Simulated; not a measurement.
Entries from a set of simulations; values are calculated unless marked as measured.

## linear In chain under tension and compression

The cell holds 1 atom: 1 In. Its edges and angles: a = 7.500 Å, b = 7.500 Å, c = 2.892 Å, α = 90.0°, β = 90.0°, γ = 90.0°. Vacuum lies along a and b. The structure's axis is c.

```
In
1.0
     7.50000    0.00000    0.00000
     0.00000    7.50000    0.00000
     0.00000    0.00000    2.89227
In
1
Direct
  0.50000 0.50000 0.00000
```

```
method                           : DFT PBE, plane waves, PAW; relaxation of a chain's period (and 2 further levels or steps)
program                          : unnamed code
settings of one run              : cutoff 420 eV, 1×1×31 k-mesh, Fermi-Dirac occupations, smearing width 0.05 eV, collinear spin, starting moments 0.5 μB
cost                             : 11 runs, 7.2 min in all on 4 threads of AMD EPYC 7R43, shared host (the runs of this entry)
notes                            : Values taken over the cell’s volume include its vacuum. The program’s warnings: seeded moment not kept. No search over magnetic orders was made; another may lie lower. For the perfect chain only parallel moments were started; its antiparallel and spiral orders were not tested. The lead’s cell of one atom keeps the chain straight and evenly spaced; a zigzag or dimerised form may lie lower.
relaxed cell length              : 2.892 Å
conductance at period × 0.88     : 2.04 G₀
conductance at period × 1.0      : 2.35 G₀
conductance at period × 1.13     : 2.00 G₀
conductance at period × 1.3      : 1.99 G₀
absolute moment at period × 0.88 : 0 μB
absolute moment at period × 1.0  : 0.619 μB
absolute moment at period × 1.3  : 0.510 μB
```

In these runs no moment survives at the shortest period, and one is present from a factor of 0.96 on: longer bonds narrow the bands, which favours exchange splitting. The relaxation ended on 0.00 μB and the later run at its final period on 0.62 μB; the two differ in mesh and start, so the moment is sensitive to these here.

[Logs are printed without paths, hosts, clocks, repeated set-up lines and the standing remarks that a program may print on its own settings, such as how far it seeks lower states.]

[Hosts, paths, dates, database ids (printed as entryN), source tags and the programs' standing remarks are cut or masked in the printed files.]
